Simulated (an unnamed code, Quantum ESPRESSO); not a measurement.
**GaP (001), zinc blende: a film clamped to its substrate**

A thin film takes the in-plane lattice of its substrate and is free along the normal. How do the free axis and the stress follow the misfit? The strained cell has c along the film normal; unstrained it is a = 3.8436 Å, b = 3.8436 Å, c = 5.4357 Å, α = 90.00°, β = 90.00°, γ = 90.00°, with 4 atoms.

Calculated with Quantum ESPRESSO 7.5, PBEsol, GBRV 1.5 ultrasoft potentials, cutoff 680 eV, Fermi–Dirac smearing 0.02 eV, k-mesh 7×7×5, no spin polarisation, no spin-orbit coupling.

Relaxed positions at 0 %:

```csv
atom,x,y,z
Ga,0.0000,0.0000,0.0000
Ga,0.5000,0.5000,0.5000
P,0.5000,0.0000,0.7500
P,0.0000,0.5000,0.2500
```

```csv
ε∥ (%),a (Å),c (Å),ε⊥ (%),"σ (GPa, tension positive)"
−3,3.7283,5.5772,2.604,−4.75
−2,3.7667,5.5297,1.729,−3.08
−1,3.8052,5.4818,0.848,−1.51
0,3.8436,5.4357,0.000,−0.02
2,3.9205,5.3359,−1.836,2.60
3,3.9589,5.2851,−2.770,3.79
```

**Question.** Fit both responses and give the free strain and the stress at +1 %, a row left out above.

Least squares with y = y0 + y1 ε + y2 ε² (ε in %) gives ε⊥ = −0.020 + (−0.8936) ε + (−0.0073) ε² and σ = −0.03 + (1.423) ε + (−0.050) ε² GPa. The linear terms put the ratio of free to applied strain at −0.894 and the biaxial modulus at 142 GPa.

At +1 % the free strain comes out as −0.921 %. The run itself gives −0.927 %, so the estimate misses by 0.006 %; the fitted rows themselves lie up to 0.020 % off the law.

The stress comes out as 1.34 GPa. The run itself gives 1.33 GPa, so the estimate misses by 0.01 GPa, a rounding's worth.

For a cubic crystal strained in (001), ε⊥/ε∥ = −R with R = 2C12/C11, the modulus is C11 + C12 − 2C12²/C11 = C11(1 + R/2 − R²/2), so C11 = 136 GPa and C12 = 61 GPa.

The negative ε² term means that the crystal stiffens in compression and softens in tension.

The same fit over all rows at other levels or in other programs gives the strain ratio = −0.895 with PBEsol (Quantum ESPRESSO, PseudoDojo), −0.900 with LDA (Quantum ESPRESSO, GBRV) and −0.896 with PBEsol (unnamed code).

Wall times in the study that this comes from, which may hold more runs than are used here (GaP), on shared hosts:

| program | run | level | atoms | k-mesh | cutoff | hardware | runs | wall time |
| --- | --- | --- | --- | --- | --- | --- | --- | --- |
| unnamed code | cell relaxation | PBEsol | 2 | 9×9×9 | 600 eV | 8 threads of Arm Neoverse V1 | 1 | 2.8 s |
| unnamed code | cell relaxation and bands | PBEsol | 4 | 7×7×5 | 600 eV | 8 threads of Arm Neoverse V1 | 7 | 7.3 to 8.4 s each |

[Logs are printed without paths, hosts, clocks, repeated set-up lines and the standing remarks that a program may print on its own settings, such as how far it seeks lower states.]
